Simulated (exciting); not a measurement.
# Core excitons at the Mg K edge of MgB2C2, part 2 of 3

How far do the exchange and direct terms reshape the Mg K edge of MgB2C2?

exciting sodium; X-ray absorption, core-level Bethe-Salpeter equation, exchange and statically screened direct term, Tamm-Dancoff, all-electron LAPW+lo LDA.

So far. Step 3 (A richer basis for the empty states): Against the first ground state the total energy moves by -2 meV an atom and the gap by 0.00 eV.

**4. Screening, kernels and BSE for Mg atom 1**

The absorber has 4 C at 2.32 Å, 2 C at 2.40 Å, 6 B at 2.42 Å and 2 Mg at 2.77 Å (14-fold, site symmetry 2/m).

The input, input.xml:

```
<input>
  <title>MgB2C2</title>
  <structure speciespath="." autormt="false" epslat="1.0e-5">
    <crystal>
      <basevect>8.7206584185 0.0000000000 0.0000000000</basevect>
      <basevect>0.0000000000 13.5661008463 0.0000000000</basevect>
      <basevect>0.0000000000 0.0000000000 5.2256526406</basevect>
    </crystal>
    <species speciesfile="Mg.xml" rmt="2.086">
      <atom coord="0.0000000000 0.0000000000 0.0000000000"/>
      <atom coord="0.5000000000 0.5000000000 0.5000000000"/>
    </species>
    <species speciesfile="C.xml" rmt="1.438">
      <atom coord="0.2854760000 0.2796595800 0.0000000000"/>
      <atom coord="0.7145240000 0.7203404200 0.0000000000"/>
      <atom coord="0.2145240000 0.7796595800 0.5000000000"/>
      <atom coord="0.7854760000 0.2203404200 0.5000000000"/>
    </species>
    <species speciesfile="B.xml" rmt="1.438">
      <atom coord="0.3834509400 0.7703743100 0.0000000000"/>
      <atom coord="0.6165490600 0.2296256900 0.0000000000"/>
      <atom coord="0.1165490600 0.2703743100 0.5000000000"/>
      <atom coord="0.8834509400 0.7296256900 0.5000000000"/>
    </species>
  </structure>
  <groundstate do="skip" xctype="LDA_PW" ngridk="4 2 6" rgkmax="6.5" gmaxvr="14" nempty="8" swidth="0.001" maxscl="100" epsengy="1e-5"/>
  <xs xstype="BSE" ngridk="3 2 6" ngridq="3 2 6" vkloff="0.097 0.273 0.493" rgkmax="6.5" nempty="36" gqmax="3" lmaxapwwf="5" lmaxemat="2" broad="0.01654" tevout="true">
    <energywindow intv="45.495 47.112" points="440"/>
    <screening screentype="full" nempty="61"/>
    <BSE xas="true" xasspecies="1" xasatom="1" xasedge="K" bsetype="singlet" nstlxas="1 32"/>
    <qpointset>
      <qpoint>0 0 0</qpoint>
    </qpointset>
    <plan>
      <doonly task="xsgeneigvec"/>
      <doonly task="writepmatxs"/>
      <doonly task="scrgeneigvec"/>
      <doonly task="scrwritepmat"/>
      <doonly task="screen"/>
      <doonly task="scrcoulint"/>
      <doonly task="exccoulint"/>
    </plan>
  </xs>
</input>
```

The input, input.xml for the last start (plan only):

```
  <plan>
    <doonly task="bse"/>
  </plan>
```

Started as:

```sh
$ OMP_NUM_THREADS=1 mpirun -n 2 exciting
$ OMP_NUM_THREADS=2 exciting
```

Numbers of over 12 decimals in the logs are rounded to 6 here.

The program printed:

```text
| EXCITING SODIUM started for task xsgeneigvec ( 301)                          =
One-shot GS runs for BSE calculations
One-shot GS runs for k+qmt/2 grids
Info(xsgeneigvec): Generating eigenvectors for Q-point      1
Info(xsgeneigvec): Generation of eigenvectors finished
| EXCITING SODIUM started for task writepmatxs ( 320)                          =
Info(writepmatxs): Momentum matrix elements finished
| EXCITING SODIUM started for task scrgeneigvec ( 401)                         =
One-shot GS runs for BSE calculations
One-shot GS runs for k+qmt/2 grids
Info(xsgeneigvec): Generating eigenvectors for Q-point      1
Using screening GS parameters.
Info(xsgeneigvec): Generation of eigenvectors finished
| EXCITING SODIUM started for task scrwritepmat ( 420)                         =
Info(writepmatxs): Momentum matrix elements finished
Info(scrwritepmat): Momentum matrix elements for screening finished
| EXCITING SODIUM started for task screen ( 430)                               =
Info(screenlauncher): Calculating screening for unshifted q-grid.
Info(screenlauncher): Number of q points:      16
Info(screenlauncher): lowest (partially)  unoccupied state:     25
Info(screenlauncher): highest (partially) occupied state  :     24
Info(screenlauncher): number of occupied states considered:   24
Info(screenlauncher): number of unoccupied states considered:   62
Info(screenlauncher): Starting loop over q-points
Info(screenlauncher): Screening for unshifted q-grid finished
Info(screenlauncher): Screening finished
| EXCITING SODIUM started for task scrcoulint ( 440)                           =
Info(scrcoulintlauncher): Setting up screened Coulomb interaction matrix W.
Info(scrcoulintlauncher): Using momentum transfer vectors from list :   1 to  1
Info(scrcoulintlauncher): Calculating screened Coulomb interaction matrix W
Info(scrcoulintlauncher): Momentum transfer list index: iqmt=  1
Info(scrcoulintlauncher): Momentum transfer: vqmtl=   0.000   0.000   0.000
Info(scrcoulintlauncher): Calculating RR block of W
Info(scrcoulint): Inspecting occupations...
Info(setranges_modxs): Number of non-reduced k-points:       36
Info(setranges_modxs): Number of states considered:       61
Info(setranges_modxs): Number of (partially) occupied states:        2
Info(setranges_modxs): Highest (partially) occupied states:       24
Info(setranges_modxs): Number of (partially) unoccupied states:       37
Info(setranges_modxs): Lowest (partially) unoccupied states:       25
Info(scrcoulint): Selecting transitions...
Info(select_transitions): Inspecting transitions in the  band interval:
  lowest occupied state:   1
  highest occupied state:   2
  lowest unoccupied state:  25
  highest unoccupied state:  56
  Opening gap with a scissor of:      0.000/H      0.000/eV
Info(select_transitions): Number of participating transitions:    2304
Info(scrcoulint): Size of file SCCLI will be about     0.040649 GB
Info(scrcoulint): Using q-grid
Info(scrcoulint): Number of reduced q-points:     16
Info(scrcoulint): Number of non-reduced q-points:     36
Info(scrcoulint): Calculating W(G1,G2,qr) fourier coefficients
Info(scrcoulint): Calculating W matrix elements
Info(scrcoulintlauncher): Screened coulomb interaction finished for iqmt=   1
| EXCITING SODIUM started for task exccoulint ( 441)                           =
Info(exccoulintlauncher): Setting up exchange interaction matrix V.
Info(exccoulintlauncher): Using momentum transfer vectors from list :   1 to  1
Info(exccoulintlauncher):Calculating exchange interaction matrix V
Info(exccoulintlauncher): Momentum transfer list index: iqmt=  1
Info(exccoulintlauncher): Momentum transfer: vqmtl=   0.000   0.000   0.000
Info(exccoulintlauncher): Calculating RR block of V
Info(exccoulint): Inspecting occupations...
Info(setranges_modxs): Number of non-reduced k-points:       36
Info(setranges_modxs): Number of states considered:       61
Info(setranges_modxs): Number of (partially) occupied states:        2
Info(setranges_modxs): Highest (partially) occupied states:       24
Info(setranges_modxs): Number of (partially) unoccupied states:       37
Info(setranges_modxs): Lowest (partially) unoccupied states:       25
Info(exccoulint): Selecting transitions...
Info(select_transitions): Inspecting transitions in the  band interval:
  lowest occupied state:   1
  highest occupied state:   2
  lowest unoccupied state:  25
  highest unoccupied state:  56
  Opening gap with a scissor of:      0.000/H      0.000/eV
Info(select_transitions): Number of participating transitions:    2304
Info(exccoulint): Size of file EXCLI will be about     0.040649 GB
Info(exccoulint): Generating plane wave matrix elements for momentum transfer iqmt=   1
  Timing (in seconds)	   :    1452.387
Info(exccoulint): Generating V matrix elements
Info(exccoulint): Zeroing Coulomb potential at G+qmt index:  1
Info(exccoulintlauncher): Exchange interaction finished for iqmt=   1
| EXCITING SODIUM started for task bse ( 445)                                  =
Info(bselauncher): Init time:    1.286916
Info(bselauncher): Setting up and diagonalizing BSE Hamiltonian.
Info(bselauncher): Using momentum transfer vectors from list :   1 to  1
Info(bselauncher): Distributing qmt-points over   1 processes.
Info(bselauncher): BSE type: singlet
Info(bselauncher): Momentum transfer list index: iqmt=  1
Info(bselauncher): Momentum transfer: vqmtl=   0.000   0.000   0.000
Info(bse): Inspecting occupations...
Info(setranges_modxs): Number of non-reduced k-points:       36
Info(setranges_modxs): Number of states considered:       61
Info(setranges_modxs): Number of (partially) occupied states:        2
Info(setranges_modxs): Highest (partially) occupied states:       24
Info(setranges_modxs): Number of (partially) unoccupied states:       37
Info(setranges_modxs): Lowest (partially) unoccupied states:       25
Info(select_transitions): Inspecting transitions in the  band interval:
  lowest occupied state:   1
  highest occupied state:   2
  lowest unoccupied state:  25
  highest unoccupied state:  56
  Opening gap with a scissor of:      0.000/H      0.000/eV
Info(select_transitions): Number of participating transitions:    2304
Info(bse): Selecting transitions...
Info(bse):bsegap (eV):  1249.885637
Info(bse): Assembling BSE matrix
  RR/RA blocks of global BSE-Hamiltonian:
  Size of the Hamiltonian:    2304
  Number of k-points:      36
  Distributing matrix to   1 processes
  Local matrix shape   2304 x  2304
Info(bse): max local RAM needed for BSE matrices ~     0.079102 GB
Info(setup_bse_block): Setting up RR part of hamiltonian
Info(setup_bse_block): Singlet spin state
Info(bse): Diagonalizing RR Hamiltonian (TDA)
Info(bse): Invoking Lapack routine ZHEEVR
      2304 eigen solutions found in the interval:
         i1=       1 i2=    2304
Info(bse): Writing excition energies and oscillator strengths to text file.
Info(makespectrum_dist): Making spectrum using formula for coupling with time reversed AR basis.
Info(makespectrum_dist): Using formalism for vanishing momentum transfer.
Info(writederived): Writing quantities derived from the macroscopic dielectric function.
Info(bselauncher): Spectrum finished for iqmt=  1
Info(bselauncher): All done for BSE type singlet
```

Run time: 76 min. Hardware: 2 MPI ranks of Intel Xeon at 2.50GHz (Skylake/Cascade Lake), shared host.

Wall time by task: xsgeneigvec 79 s, writepmatxs 26 s, scrgeneigvec 62 s, scrwritepmat 25 s, screen 24 min, scrcoulint 24 min, exccoulint 24 min, bse 28 s.

The Mg K spectrum of Mg atom 1 (energy from the Kohn–Sham onset, core level to the lowest empty state found on the meshes used, 1249.89 eV; the shifted mesh sets it, since it comes nearer the band minimum than the ground-state mesh; Im ε scaled to the maximum of the singlet run; cut below the end of the band set):

```csv
E (eV),isotropic,ε ∥ a,ε ∥ b,ε ∥ c
-3.5,0.02,0.02,0.02,0.02
-3.0,0.02,0.03,0.02,0.02
-2.5,0.03,0.03,0.02,0.03
-2.0,0.04,0.04,0.03,0.04
-1.5,0.05,0.06,0.04,0.06
-1.0,0.08,0.10,0.06,0.10
-0.5,0.17,0.21,0.10,0.21
0.0,0.31,0.39,0.20,0.33
0.5,0.36,0.44,0.27,0.38
1.0,0.37,0.42,0.26,0.43
1.5,0.35,0.41,0.26,0.39
2.0,0.37,0.49,0.25,0.37
2.5,0.39,0.47,0.22,0.48
3.0,0.46,0.45,0.24,0.68
3.5,0.51,0.56,0.32,0.64
4.0,0.57,0.76,0.38,0.56
4.5,0.65,0.69,0.50,0.77
5.0,0.62,0.67,0.56,0.64
5.5,0.73,0.74,0.83,0.61
6.0,0.96,1.00,1.29,0.59
6.5,0.96,1.05,1.21,0.61
7.0,0.80,0.86,1.03,0.52
7.5,0.76,0.73,0.89,0.66
8.0,0.75,0.69,0.94,0.61
8.5,0.78,0.64,1.16,0.54
9.0,0.91,0.70,1.58,0.45
9.5,0.72,0.59,1.10,0.46
10.0,0.61,0.44,0.84,0.56
10.5,0.59,0.37,0.70,0.69
11.0,0.65,0.31,0.78,0.87
11.5,0.55,0.30,0.66,0.71
12.0,0.48,0.29,0.61,0.52
12.5,0.40,0.28,0.51,0.42
13.0,0.35,0.22,0.45,0.39
13.5,0.31,0.20,0.41,0.32
14.0,0.31,0.21,0.40,0.31
14.5,0.30,0.23,0.34,0.34
15.0,0.30,0.26,0.29,0.35
```

Maxima (height): 0.8 eV (0.38), 4.6 eV (0.66), 6.2 eV (1.00), 9.0 eV (0.91) and 11.1 eV (0.66).

The Hamiltonian has 2304 rows. The lowest groups of eigenvalues and the brightest ones, on the scale above. Core spinors bring spin-forbidden partners, so dark means forbidden by spin or by symmetry, and the shifted mesh splits states that symmetry would keep together:

| energy (eV) | states within 10 meV | relative strength |
| --- | --- | --- |
| -0.388 | 2 | 0.0087 |
| -0.311 | 2 | 0.11 |
| -0.247 | 2 | 0.025 |
| -0.163 | 2 | 0.0078 |
| -0.128 | 2 | 0.12 |
| -0.102 | 2 | 0.084 |
| 4.535 | 2 | 0.36 |
| 5.943 | 4 | 0.48 |
| 5.986 | 2 | 0.40 |
| 6.222 | 4 | 0.44 |
| 9.010 | 4 | 1.00 |
| 9.226 | 2 | 0.39 |
| 11.146 | 4 | 0.34 |

**5. Independent particles**

input.xml, as its differences from that of step 4:

```diff
@@ -29,3 +29,3 @@
     <screening screentype="full" nempty="61"/>
-    <BSE xas="true" xasspecies="1" xasatom="1" xasedge="K" bsetype="singlet" nstlxas="1 32"/>
+    <BSE xas="true" xasspecies="1" xasatom="1" xasedge="K" bsetype="IP" nstlxas="1 32"/>
     <qpointset>
@@ -34,9 +34,3 @@
     <plan>
-      <doonly task="xsgeneigvec"/>
-      <doonly task="writepmatxs"/>
-      <doonly task="scrgeneigvec"/>
-      <doonly task="scrwritepmat"/>
-      <doonly task="screen"/>
-      <doonly task="scrcoulint"/>
-      <doonly task="exccoulint"/>
+      <doonly task="bse"/>
     </plan>
```

Started as:

```sh
$ OMP_NUM_THREADS=2 exciting
```

The program printed:

```text
| EXCITING SODIUM started for task bse ( 445)                                  =
Info(bselauncher): Init time:    1.203364
Info(bselauncher): Setting up and diagonalizing BSE Hamiltonian.
Info(bselauncher): Using momentum transfer vectors from list :   1 to  1
Info(bselauncher): Distributing qmt-points over   1 processes.
Info(bselauncher): BSE type: IP
Info(bselauncher): Momentum transfer list index: iqmt=  1
Info(bselauncher): Momentum transfer: vqmtl=   0.000   0.000   0.000
Info(bse): Inspecting occupations...
Info(setranges_modxs): Number of non-reduced k-points:       36
[...]
highest unoccupied state:  56
  Opening gap with a scissor of:      0.000/H      0.000/eV
Info(select_transitions): Number of participating transitions:    2304
Info(bse): Selecting transitions...
Info(bse):bsegap (eV):  1249.885637
Info(bse): IP requested, nothing much to do
Info(bse): Writing excition energies and oscillator strengths to text file.
Info(makespectrum_dist): Making spectrum using formula for coupling with time reversed AR basis.
Info(makespectrum_dist): Using formalism for vanishing momentum transfer.
Info(writederived): Writing quantities derived from the macroscopic dielectric function.
Info(bselauncher): Spectrum finished for iqmt=  1
Info(bselauncher): All done for BSE type IP
```

Wall time 3 s (2 threads).

Maxima (height): 8.7 eV (0.56), 10.5 eV (0.81) and 12.6 eV (0.92). Against the singlet run the r.m.s. difference is 61 %. Moving the earlier curve by +4.2 eV leaves 17 %. The highest maximum lies at 12.6 eV (0.92), against 6.2 eV (1.00).

**6. Exchange alone**

input.xml, as its differences from that of step 5:

```diff
@@ -29,3 +29,3 @@
     <screening screentype="full" nempty="61"/>
-    <BSE xas="true" xasspecies="1" xasatom="1" xasedge="K" bsetype="IP" nstlxas="1 32"/>
+    <BSE xas="true" xasspecies="1" xasatom="1" xasedge="K" bsetype="RPA" nstlxas="1 32"/>
     <qpointset>
```

Started as:

```sh
$ OMP_NUM_THREADS=2 exciting
```

The program printed:

```text
| EXCITING SODIUM started for task bse ( 445)                                  =
Info(bselauncher): Init time:    1.151157
Info(bselauncher): Setting up and diagonalizing BSE Hamiltonian.
Info(bselauncher): Using momentum transfer vectors from list :   1 to  1
Info(bselauncher): Distributing qmt-points over   1 processes.
Info(bselauncher): BSE type: RPA
Info(bselauncher): Momentum transfer list index: iqmt=  1
Info(bselauncher): Momentum transfer: vqmtl=   0.000   0.000   0.000
Info(bse): Inspecting occupations...
Info(setranges_modxs): Number of non-reduced k-points:       36
[...]
Info(setup_bse_block): Setting up RR part of hamiltonian
Info(setup_bse_block): Using RPA approximation
Info(bse): Diagonalizing RR Hamiltonian (TDA)
Info(bse): Invoking Lapack routine ZHEEVR
      2304 eigen solutions found in the interval:
         i1=       1 i2=    2304
Info(bse): Writing excition energies and oscillator strengths to text file.
Info(makespectrum_dist): Making spectrum using formula for coupling with time reversed AR basis.
Info(makespectrum_dist): Using formalism for vanishing momentum transfer.
Info(writederived): Writing quantities derived from the macroscopic dielectric function.
Info(bselauncher): Spectrum finished for iqmt=  1
Info(bselauncher): All done for BSE type RPA
```

It took 28 s on 2 threads.

Maxima (height): 8.7 eV (0.56), 10.5 eV (0.80) and 12.6 eV (0.92). The spectrum is that of the independent-particle run within 1 %.

**7. Local-field cutoff**

Changed against the first singlet run: cutoff of the kernels (bohr⁻¹) from 3 to 1.5.

input.xml, as its differences from that of step 6:

```diff
@@ -26,6 +26,6 @@
   <groundstate do="skip" xctype="LDA_PW" ngridk="4 2 6" rgkmax="6.5" gmaxvr="14" nempty="8" swidth="0.001" maxscl="100" epsengy="1e-5"/>
-  <xs xstype="BSE" ngridk="3 2 6" ngridq="3 2 6" vkloff="0.097 0.273 0.493" rgkmax="6.5" nempty="36" gqmax="3" lmaxapwwf="5" lmaxemat="2" broad="0.01654" tevout="true">
+  <xs xstype="BSE" ngridk="3 2 6" ngridq="3 2 6" vkloff="0.097 0.273 0.493" rgkmax="6.5" nempty="36" gqmax="1.5" lmaxapwwf="5" lmaxemat="2" broad="0.01654" tevout="true">
     <energywindow intv="45.495 47.112" points="440"/>
     <screening screentype="full" nempty="61"/>
-    <BSE xas="true" xasspecies="1" xasatom="1" xasedge="K" bsetype="RPA" nstlxas="1 32"/>
+    <BSE xas="true" xasspecies="1" xasatom="1" xasedge="K" bsetype="singlet" nstlxas="1 32"/>
     <qpointset>
@@ -34,3 +34,6 @@
     <plan>
-      <doonly task="bse"/>
+      <doonly task="xsgeneigvec"/>
+      <doonly task="screen"/>
+      <doonly task="scrcoulint"/>
+      <doonly task="exccoulint"/>
     </plan>
```

The input, input.xml for the last start (plan only):

```
  <plan>
    <doonly task="bse"/>
  </plan>
```

Started as:

```sh
$ OMP_NUM_THREADS=1 mpirun -n 2 exciting
$ OMP_NUM_THREADS=2 exciting
```

The program printed:

```text
| EXCITING SODIUM started for task xsgeneigvec ( 301)                          =
One-shot GS runs for BSE calculations
One-shot GS runs for k+qmt/2 grids
Info(xsgeneigvec): Generating eigenvectors for Q-point      1
Info(xsgeneigvec): Generation of eigenvectors finished
| EXCITING SODIUM started for task screen ( 430)                               =
Info(screenlauncher): Calculating screening for unshifted q-grid.
Info(screenlauncher): Number of q points:      16
Info(screenlauncher): lowest (partially)  unoccupied state:     25
[...]
Info(setup_bse_block): Setting up RR part of hamiltonian
Info(setup_bse_block): Singlet spin state
Info(bse): Diagonalizing RR Hamiltonian (TDA)
Info(bse): Invoking Lapack routine ZHEEVR
      2304 eigen solutions found in the interval:
         i1=       1 i2=    2304
Info(bse): Writing excition energies and oscillator strengths to text file.
Info(makespectrum_dist): Making spectrum using formula for coupling with time reversed AR basis.
Info(makespectrum_dist): Using formalism for vanishing momentum transfer.
Info(writederived): Writing quantities derived from the macroscopic dielectric function.
Info(bselauncher): Spectrum finished for iqmt=  1
Info(bselauncher): All done for BSE type singlet
```

It took 28 min on 2 MPI ranks.

(Part 2 of 3 ends here.)

[Banner, clock and machine lines of the logs are left out without a mark of their own.]

[Logs are printed without paths, hosts, clocks, repeated set-up lines and the standing remarks that a program may print on its own settings, such as how far it seeks lower states.]

[Hosts, paths, dates, database ids (printed as entryN), source tags and the programs' standing remarks are cut or masked in the printed files.]
